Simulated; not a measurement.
## SnSe2 monolayer (2H): following an unstable mode

Wanted: the energy along a soft mode of SnSe2 monolayer (2H) and the structure at the end.

Program: an electronic-structure code. Level of theory: DFT PBE, scalar-relativistic, plane waves, PAW; PAW set soft_1. Results are calculated unless marked as measured.

## 1. The structure

The cell holds 3 atoms: 1 Sn and 2 Se. Cell: a = 3.794 Å, b = 3.794 Å, c = 30.460 Å, α = 90.0°, β = 90.0°, γ = 120.0°. It derives from SnSe2. Vacuum lies along c.

## 2. Response at finite wavevector

The cell comes from relaxations at this level that are not shown. Stability and thermal properties need the whole zone. Linear response on a 3×3×1 q mesh gives force constants as far as a supercell of that size would.

input.yaml

```yaml
crystal:
  lattice:
    - [3.7941949, 0.0, 0.0]
    - [-1.89709745, 3.2858691703, 0.0]
    - [0.0, 0.0, 30.46]
  atoms:
    - { symbol: Sn, position: [0.3333333333, 0.6666666667, 0.3282994091] }
    - { symbol: Se, position: [0.6666666667, 0.3333333333, 0.384945277] }
    - { symbol: Se, position: [0.6666666667, 0.3333333333, 0.2716535412] }
  periodic: [true, true, false]
kpoints:
  mp_grid: { grid: [12, 12, 1] }
hamiltonian:
  xc: pbe
  pseudopotentials: { kind: paw, paw: { folder: soft_1 } }
scf:
  occupations: { method: gaussian, width: 0.1 }
output:
  eigenvalues: true
phonons:
  method: dfpt
  qmesh: [3, 3, 1]
  temperatures: { t_max: 1000, t_step: 50 }
  qpath:
    path:
      - [0.0, 0.0, 0.0]
      - [0.5, 0.0, 0.0]
      - [0.33333333, 0.33333333, 0.0]
      - [0.0, 0.0, 0.0]
    npoints: 10
```

The run is started by

```bash
$ dft run input.yaml --threads 4 --pin off --max-ram 16384MiB --backend cpu --events-out ev --progress --plain --runs-dir out
```

Numbers of over 12 decimals in the logs are rounded to 6 here.

What it wrote:

```text
Warning: crystal.symmetry: narrowed to the stabiliser of the run's FFT grids — unitary ops 12 → 6. A phonons.method: dfpt run fills in the rows of the dynamical matrix that it does not solve by its symmetry operations, which is exact only for operations that map its FFT grids onto themselves: filled in by any other, the frequencies could depend on the order in which like atoms are typed, or, by more than the grids' own error, on where the crystal sits among the grids' points. Excluded: 6 operations. The run can therefore solve more perturbations, solve them on more k-points, or both, and cost more. [rest of the remark cut]
Engine: dft, aarch64-unknown-linux-gnu
Pseudopotentials: kind: paw
Pseudopotential: Sn, paw, valence charge 14, recommended cutoff 420 eV (normal), soft_1/Sn.paw
Pseudopotential: Se, paw, valence charge 16, recommended cutoff 420 eV (normal), soft_1/Se.paw
Functional definition: PBE
  parameter kappa = 0.804
  parameter beta = 0.066725
  exchange = pbe_x(kappa = kappa, mu = beta*pi^2/3)
  correlation = pbe_c(beta = beta)
Crystal: 3 atoms, lattice volume = 379.752 Å³
Basis set: ecut = 420 eV, 7445 PW (Γ), exchange–correlation on 54×54×432 points (8 copies of the dense FFT grid, shifted against one another)
Bands: 28, of which v1, the nominal top of the filled ones, is band 23 counted from 1 (22 counted from 0)
Symmetry: 12 space group operations
k-points: 19 of 144 (irreducible under 6 space group operations, time reversal used)
Non-local potential: Sn, projectors of the file, l = 0: 2, l = 1: 2, l = 2: 2, l = 3: 1
Non-local potential: Se, projectors of the file, l = 0: 2, l = 1: 2, l = 2: 3, l = 3: 1
PAW form: soft (Blöchl's): semilocal exchange-correlation on the pseudo side does not see the compensation charge
PAW one-centre angular grid: Sn, 590 points (default); XC on 64 Gauss nodes
PAW one-centre angular grid: Se, 590 points (default); XC on 64 Gauss nodes
Initial density: superposition of atomic densities (neutral atoms: chi_scale 0, normalization atom)
Initial wavefunctions: pseudopotential atomic-orbital guess
Functional: x = pbe(κ = 0.804, μ = 0.219515), c = pbe(β = 0.066725)
iter 1 solved again at ethr=2.96e-3 eV; its pass at ethr=3.10e-3 eV (dr2=1.36e0 eV) is discarded
SCF iter   1: F=—  HF=-16963.075067 eV  |F-HF|=—  |Δ(HF+E_count)|=         —  Δρ=1.40e-2  dr2=1.38e0  ethr=2.96e-3  ⟨swp⟩=1.1  Hψ=4119  notcnv=0
preconditioner: auto → Resta (q_TF=auto, 1.919 Å⁻¹)  ε∞=1.6  [insulator: Δε(μ)=0.372 eV  Ē_g=9.545 eV  σ=0.100 eV  W_gap=0.99  n_scr=24 (ndim 8)  ℏωp=7.6 eV  f_vac=0.762  D(μ)=0.01/eV (n_scr^D=0)  ε∞_Penn≈1.6  vacuum switching on, ρ_ref=6.6e-3 e/Å³]
SCF iter   2: F=—  HF=-16962.734681 eV  |F-HF|=—  |Δ(HF+E_count)|=   3.40e-1  Δρ=6.01e-3  dr2=2.14e-1  ethr=2.96e-3  ⟨swp⟩=4.2  Hψ=1011  notcnv=0
preconditioner: auto → LDOS  [insulator: Δε(μ)=0.145 eV  Ē_g=9.278 eV  σ=0.100 eV  W_gap=0.53  n_scr=24 (ndim 8)  ℏωp=7.6 eV  f_vac=0.764  D(μ)=0.78/eV (n_scr^D=4)  ε∞_Penn≈1.7  β→1.0]
SCF iter   3: F=—  HF=-16962.712071 eV  |F-HF|=—  |Δ(HF+E_count)|=   2.26e-2  Δρ=2.62e-3  dr2=8.26e-2  ethr=4.65e-4  ⟨swp⟩=4.2  Hψ=1423  notcnv=0  defer=15
SCF iter   4: F=—  HF=-16962.696328 eV  |F-HF|=—  |Δ(HF+E_count)|=   1.57e-2  Δρ=6.95e-4  dr2=4.09e-3  ethr=1.79e-4  ⟨swp⟩=3.3  Hψ=850  notcnv=0  defer=15
SCF iter   5: F=—  HF=-16962.695790 eV  |F-HF|=—  |Δ(HF+E_count)|=   5.38e-4  Δρ=1.51e-4  dr2=5.40e-5  ethr=8.89e-6  ⟨swp⟩=3.2  Hψ=867  notcnv=0  defer=15
SCF iter   6: F=—  HF=-16962.695819 eV  |F-HF|=—  |Δ(HF+E_count)|=   2.87e-5  Δρ=5.21e-5  dr2=6.70e-6  ethr=1.17e-7  ⟨swp⟩=3.3  Hψ=1138  notcnv=0  defer=15
SCF iter   7: F=—  HF=-16962.695830 eV  |F-HF|=—  |Δ(HF+E_count)|=   1.06e-5  Δρ=7.16e-6  dr2=1.32e-7  ethr=1.46e-8  ⟨swp⟩=3.9  Hψ=1142  notcnv=0  defer=15
SCF iter   8: F=—  HF=-16962.695869 eV  |F-HF|=—  |Δ(HF+E_count)|=   3.90e-5  Δρ=1.65e-6  dr2=7.22e-9  ethr=2.88e-10  ⟨swp⟩=3.7  Hψ=1278  notcnv=0  defer=15
SCF iter   9: F=—  HF=-16962.695869 eV  |F-HF|=—  |Δ(HF+E_count)|=   1.85e-8  Δρ=4.58e-7  dr2=7.19e-10  ethr=1.57e-11  ⟨swp⟩=3.0  Hψ=914  notcnv=0  defer=15
SCF iter  10: F=—  HF=-16962.695869 eV  |F-HF|=—  |Δ(HF+E_count)|=  6.55e-11  Δρ=7.87e-8  dr2=2.45e-11  ethr=1.56e-12  ⟨swp⟩=3.4  Hψ=998  notcnv=0  defer=15
SCF iter  11: F=-16962.695869 eV  HF=-16962.695869 eV  |F-HF|=9.46e-11  |Δ(HF+E_count)|=  1.67e-10  Δρ=9.18e-9  dr2=4.89e-13  ethr=1.00e-12  ⟨swp⟩=18.7  Hψ=3781  notcnv=0
SCF 1 converged in 11 iterations: F = -16962.695869 eV  dr2 = 4.89e-13
  greatest PAW one-centre occupation: 1.000 electrons in one spin orbital (limit 2), on the Se atom at site 2 (counted from 0), in its partial waves of l = 2
NSCF: frozen V_eff on 19 k-points
WARN: eigensolver did not converge in 19 slots of this pass, the one above among them; of largest residual over every band (k=16): 1 band(s) unlocked (lowest unlocked band 27, counted from 0; max residual 4.32e-2 eV among the unlocked bands, 4.32e-2 eV over every band); of lowest unlocked band (k=0): band 27
NSCF: frozen V_eff on 43 k-points
DFPT response loops at q = (0, 0, 0) (fractional): preconditioner auto → none (partly filled bands, converged f_vac=0.765); β = 0.50; Broyden in place of MSR1
NSCF: frozen V_eff on 156 k-points
DFPT response loops at q = (0, 0.333333, 0) (fractional): mixed as the last ones told, above
NSCF: frozen V_eff on 156 k-points
DFPT response loops at q = (0.333333, 0.333333, 0) (fractional): mixed as the last ones told, above
SCF converged after 11 iterations
Free energy (F): -16962.695869 eV
Harris-Foulkes:  -16962.695869 eV  (|F-HF|=9.46e-11)
Internal energy: -16962.692433 eV  (E = F + TS)
E sigma→0 (E₀):  -16962.694151 eV
Entropy (-TS):   -0.003436 eV (-1.145 meV/atom)
Fermi energy:    -5.630714 eV
--- Per-component energies (eV) ---
  E_band       = -1503.643204
  E_kinetic    = 387.968728
  E_local      = -96599.422652  (includes V_loc(G=0)·N_el)
  E_nonlocal   = -563.622582
  E_hartree    = 48116.531035
  E_xc         = -294.273994
  E_vxc        = -258.680410  (∫ρ·V_xc dr)
  E_paw        = -8631.542365  (= ΣΔE_a)
  E_vpaw       = -702.947840  (= ΣTr[D̂ρ^β])
  E_aug_tail   = -0.000443  (compensation charges beyond the density's cutoff)
  E_ewald      = 40621.669842
  E_smearing   = -0.003436  (= −TS)
  E_closure    = 0.000000  (closes the sum)
  Σ components = -16962.695869   (vs F -16962.695869, Δ=0.00e0)
--- Band table (eV; the first three rows and the last of 19) ---
  k-point 0: bands = [... 19 lower, -6.4592, -6.4592, -5.6543, -5.6543, -5.1513, -2.1124, -1.5615, -1.5615, ... 1 higher]
  k-point 1: bands = [... 19 lower, -7.1121, -6.5941, -6.0575, -5.7092, -4.6856, -1.8724 (-1.8724°), -1.7108 (-1.7108°), -1.4129, ... 1 higher]
  k-point 2: bands = [... 19 lower, -7.4919, -6.9208, -6.6825, -5.8522, -4.3392, -2.3351, -1.0983 (-1.0982°), -1.0459, ... 1 higher]
  k-point 18: bands = [... 19 lower, -9.2776, -8.9907, -7.9517, -5.9865, -4.8199, -3.2363, 0.0239, 0.1388, ... 1 higher]
  ° read free of the cell's end (the report's vacuum.weakly_bound_levels)
--- Phonons (Γ-DFPT): 6 representative perturbations + reference (Σ response iterations 22) ---
  ASR residual: 9.234e-5 → 0.000e0 eV/Å²; symmetrization residual: 2.965e-5 eV/Å²
  The last average, over the group as it would stand without the narrowing to the FFT grids, took up to 6.280e-6 eV/Å² of the zone centre's force constants
  ASR residual per site (eV/Å²): 9.23e-5 1.13e-5 2.31e-5
  Γ frequencies (cm⁻¹): -85.33 -85.33 0.00 0.00 0.00 130.19 130.19 199.13 229.71
--- Phonons (arbitrary-q DFPT): 3 irreducible q on the 3×3×1 mesh ---
  q = [0.0000, 0.0000, 0.0000] (star 1, of the zone-centre solve; hermiticity 4.51e-6, symmetrization 4.15e-12, taken by the last average 4.78e-7): -85.33 -85.33 -0.00 0.00 0.00 130.19 130.19 199.13 229.71
  q = [0.0000, 0.3333, 0.0000] (star 6, 9 solved perturbations on 78 of 144 k-point pairs; hermiticity 3.45e-6, symmetrization 4.27e-10, taken by the last average 1.25e-6): -66.83 11.87 62.47 104.33 121.47 130.50 163.22 163.72 205.78
  q = [0.3333, 0.3333, 0.0000] (star 2, 6 solved perturbations in 327 linear systems a pass and spin channel, the states on 78 of 144 k-point pairs; hermiticity 4.40e-6, symmetrization 7.29e-7, taken by the last average 1.72e-6): 40.61 102.33 108.53 112.71 117.88 130.90 139.86 150.08 201.61
  sum rule: each row above includes the acoustic sum rule's correction from the zone centre's row sums; it moved no ω² by more than (0.46 cm⁻¹)²
  mesh force constants: q→R imaginary residual 0.00e0; ASR residual 9.234e-5 → 0.000e0 eV/Å²; symmetrization residual 7.994e-15 eV/Å²
  interpolated dispersion: 31 rows × 9 modes
  density of states and harmonic sums: on the 21×21×1 q-mesh, interpolated from the force constants of a 3×3×1 supercell (no non-analytic term)
  largest difference from the sums on the solved wave vectors: F 3.11e-2 eV, S 3.49e-5 and C_V 3.56e-6 eV/K
  zero-point energy: 0.059967 eV/cell   skipped modes (ω ≤ 0): 62, of them read as no rigid motion or as one in doubt: 59 (1.202e0 modes/cell left out, lowest -85.33 cm⁻¹)   left out of the sums: 1.34e-1 of the cell's modes: C_V's classical limit lies that fraction below 3 k_B per atom; for a crystal, a wire or a layer, F and S can be off by more, and a phonons.interpolated_qmesh denser along its periods is the remedy for the sampling
```

It took 7.5 min on 4 threads of Arm Neoverse V1, shared host; peak memory 2.3 GiB.

Numbers from this step:

```
gap on the k-mesh                                       : 0.02475 eV
sum-rule residual before enforcement                    : 9.23e-5 eV/Å²
lowest frequency on the path                            : -85.33 cm⁻¹
point group                                             : -6m2
highest frequency on the path or at a solved wavevector : 229.7 cm⁻¹
area per atom                                           : 4.156 Å²
highest optical mode at the zone centre (no LO-TO term) : 229.7 cm⁻¹
lowest optical zone-centre mode                         : -85.33 cm⁻¹
lowest mode on the q mesh (acoustic modes at Γ apart)   : -85.33 cm⁻¹
```

Frequencies (cm⁻¹) solved at each irreducible wavevector; negative means imaginary. Frequencies by wavevector, by row:

```
q in reciprocal lattice units  star  mode 1  mode 2  mode 3  mode 4  mode 5  mode 6  mode 7  mode 8  mode 9
                        0 0 0     1   -85.3   -85.3       0       0       0   130.2   130.2   199.1   229.7
                   0 0.3333 0     6   -66.8    11.9    62.5   104.3   121.5   130.5   163.2   163.7   205.8
              0.3333 0.3333 0     2    40.6   102.3   108.5   112.7   117.9   130.9   139.9   150.1   201.6
```

Interpolated from a 3×3×1 q mesh, without the LO-TO term. The phonon branches at the labelled points (cm⁻¹):

```
  point  branch 1  branch 2  branch 3  branch 4  branch 5  branch 6  branch 7  branch 8  branch 9
      Γ       -85       -85         0         0         0       130       130       199       230
halfway       -74       -24        53        74        96       132       158       186       203
      M       -57        27        69       124       128       145       151       159       209
halfway       -30        65        87       118       133       136       148       153       205
      K        41       102       108       113       118       131       140       150       202
halfway       -66        24        66        84       103       136       159       174       203
      Γ       -85       -85         0         0         0       130       130       199       230
```

The phonon branches as a text plot (rows in cm⁻¹):

```
    223 |*****                                             ******
    210 |     **    *****************          *****     **
    197 |***********                 **********     *************
    184 |         **
    171 |           **                              **
    158 |       ********************         ************
    144 |     **        ****************************     ****
    131 |**************************************     *************
    118 |           **  ****************************
    105 |             **             ********  *******
     92 |         ****             ** **   *******    ***
     79 |       ****            *** **       **   ****
     66 |     **    ************   *           ***  *******
     53 |       ****              *                   ***  **
     39 |   ******             ***    *******     **     **
     26 | ******        *******      *              **     *****
     13 | ****        **                                     ***
      0 |*                                                      *
    -13 |           **              *        **
    -26 |         **               *                  ***
    -39 |       **                *            ***
    -52 |     **          ********                **     **
    -66 |           ******                          **     **
    -79 |***********                                  ***********
         Γ                   M           K                      Γ
```

Symmetry leaves 3 wavevectors to solve. The lowest mode among them, the acoustic zeros apart, lies at Γ and is imaginary, 85.3i cm⁻¹, so the energy falls along it.

## 3. The mode frozen in, largest atomic shift 0 Å

The mode followed lies at Γ with frequency 85.3i cm⁻¹ and is 2-fold degenerate, the softest among the wavevectors solved. At small amplitude the distorted cell has space group no. 8 by a symmetry search on the positions. The undistorted cell that holds it gives the zero of energy on the same k mesh.

input.yaml, the sections that differ from step 2:

```yaml
output:
  forces: true
  stress: true
  eigenvalues: true
# crystal, kpoints, hamiltonian, scf: as in step 2
# phonons: removed
```

What it wrote:

```text
[...]
Crystal: 3 atoms, lattice volume = 379.752 Å³
Basis set: ecut = 420 eV, 7445 PW (Γ), exchange–correlation on 54×54×432 points (8 copies of the dense FFT grid, shifted against one another)
Bands: 28, of which v1, the nominal top of the filled ones, is band 23 counted from 1 (22 counted from 0)
Symmetry: 12 space group operations
[...]
k-point 1: bands = [... 19 lower, -7.1121, -6.5941, -6.0575, -5.7092, -4.6856, -1.8724 (-1.8724°), -1.7108 (-1.7108°), -1.4129, ... 1 higher]
  k-point 2: bands = [... 19 lower, -7.4919, -6.9209, -6.6825, -5.8523, -4.3392, -2.3352, -1.0983 (-1.0983°), -1.0459, ... 1 higher]
  k-point 18: bands = [... 19 lower, -9.2776, -8.9907, -7.9517, -5.9866, -4.8199, -3.2364, 0.0239, 0.1387, ... 1 higher]
  ° read free of the cell's end (the report's vacuum.weakly_bound_levels)
[key lines of the parts left out:]
SCF converged after 8 iterations
Free energy (F): -16962.695869 eV
Fermi energy:    -5.630744 eV
P = ½ c Tr σ = 0.0019 N/m
```

The job ended after 5.9 s (4 threads; peak memory 0.67 GiB).

This step gave:

* gap on the k-mesh: 0.02474 eV
* energy from the undistorted cell: 0 meV/atom

## 4. The mode frozen in, largest atomic shift 0.32 Å

The atoms are moved along the unstable eigenvector, the largest shift by 0.32 Å, with the cell fixed.

input.yaml, the sections that differ from step 3:

```yaml
crystal:
  lattice:
    - [3.7941949, 0.0, 0.0]
    - [-1.89709745, 3.2858691703, 0.0]
    - [0.0, 0.0, 30.46]
  atoms:
    - { symbol: Sn, position: [0.3333333333, 0.6666666667, 0.3282994091] }
    - { symbol: Se, position: [0.7153600235, 0.430720047, 0.384945277] }
    - { symbol: Se, position: [0.6179733098, 0.2359466197, 0.2716535412] }
  periodic: [true, true, false]
# kpoints, hamiltonian, scf, output: as in step 3
```

What it wrote:

```text
[...]
Crystal: 3 atoms, lattice volume = 379.752 Å³
Basis set: ecut = 420 eV, 7445 PW (Γ), exchange–correlation on 54×54×432 points (8 copies of the dense FFT grid, shifted against one another)
Bands: 28, of which v1, the nominal top of the filled ones, is band 23 counted from 1 (22 counted from 0)
Symmetry: 2 space group operations
[...]
k-points: 43 of 144 (time reversal used)
[...]
k-point 1: bands = [... 19 lower, -6.7294, -6.6086, -5.9038, -5.5704, -4.4335, -2.0532, -1.2215 (-1.2215°), -1.1244, ... 1 higher]
  k-point 2: bands = [... 19 lower, -7.3524, -6.9087, -6.5026, -5.7186, -4.1731, -2.1166, -0.9371 (-0.9371°), -0.8533, ... 1 higher]
  k-point 42: bands = [... 19 lower, -9.1652, -8.8535, -7.2413, -6.1142, -4.5038, -2.6300, -0.8970, 0.3142, ... 1 higher]
  ° read free of the cell's end (the report's vacuum.weakly_bound_levels)
[key lines of the parts left out:]
SCF converged after 10 iterations
Free energy (F): -16962.800197 eV
Fermi energy:    -5.324955 eV
P = ½ c Tr σ = 1.0171 N/m
```

Elapsed: 14 s, on 4 threads; peak memory 0.81 GiB.

Numbers from this step:

| Quantity | Value |
| --- | --- |
| gap on the k-mesh | 0.3838 eV |
| energy from the undistorted cell | -35.34 meV/atom |

The energy, extrapolated to zero smearing, is -35.34 meV/atom against the undistorted cell.

## 5. Energy along the mode, all amplitudes (two of the runs are shown above)

An imaginary frequency means negative curvature, so the energy should fall and then rise again as anharmonic terms take over.

This step gave:

```
depth at the lowest point sampled  : 35.34 meV/atom
largest atomic shift at that point : 0.32 Å
```

The energy from the parent by largest atomic shift:

```
largest atomic shift (Å)  energy from the parent (meV/atom)
                   0.000                                  0
                   0.040                              -1.14
                   0.080                              -4.44
                   0.140                              -12.4
                   0.220                              -25.0
                   0.320                              -35.3
                   0.450                              -26.1
                   0.600                               32.3
```

Displacement at unit largest shift by atom:

```
atom  x (Å)  y (Å)  z (Å)  size
 Sn1   0.00   0.00   0.00  0.00
 Se2   0.00   1.00   0.00  1.00
 Se3   0.00  -1.00   0.00  1.00
```

The lowest of the steps tried is at 0.32 Å, 35.3 meV/atom below the parent; the bottom of the well need not coincide with a step.

(Continued in part 2 of 3.)

[Logs are printed without paths, hosts, clocks, repeated set-up lines and the standing remarks that a program may print on its own settings, such as how far it seeks lower states.]

[Hosts, paths, dates, database ids (printed as entryN), source tags and the programs' standing remarks are cut or masked in the printed files.]
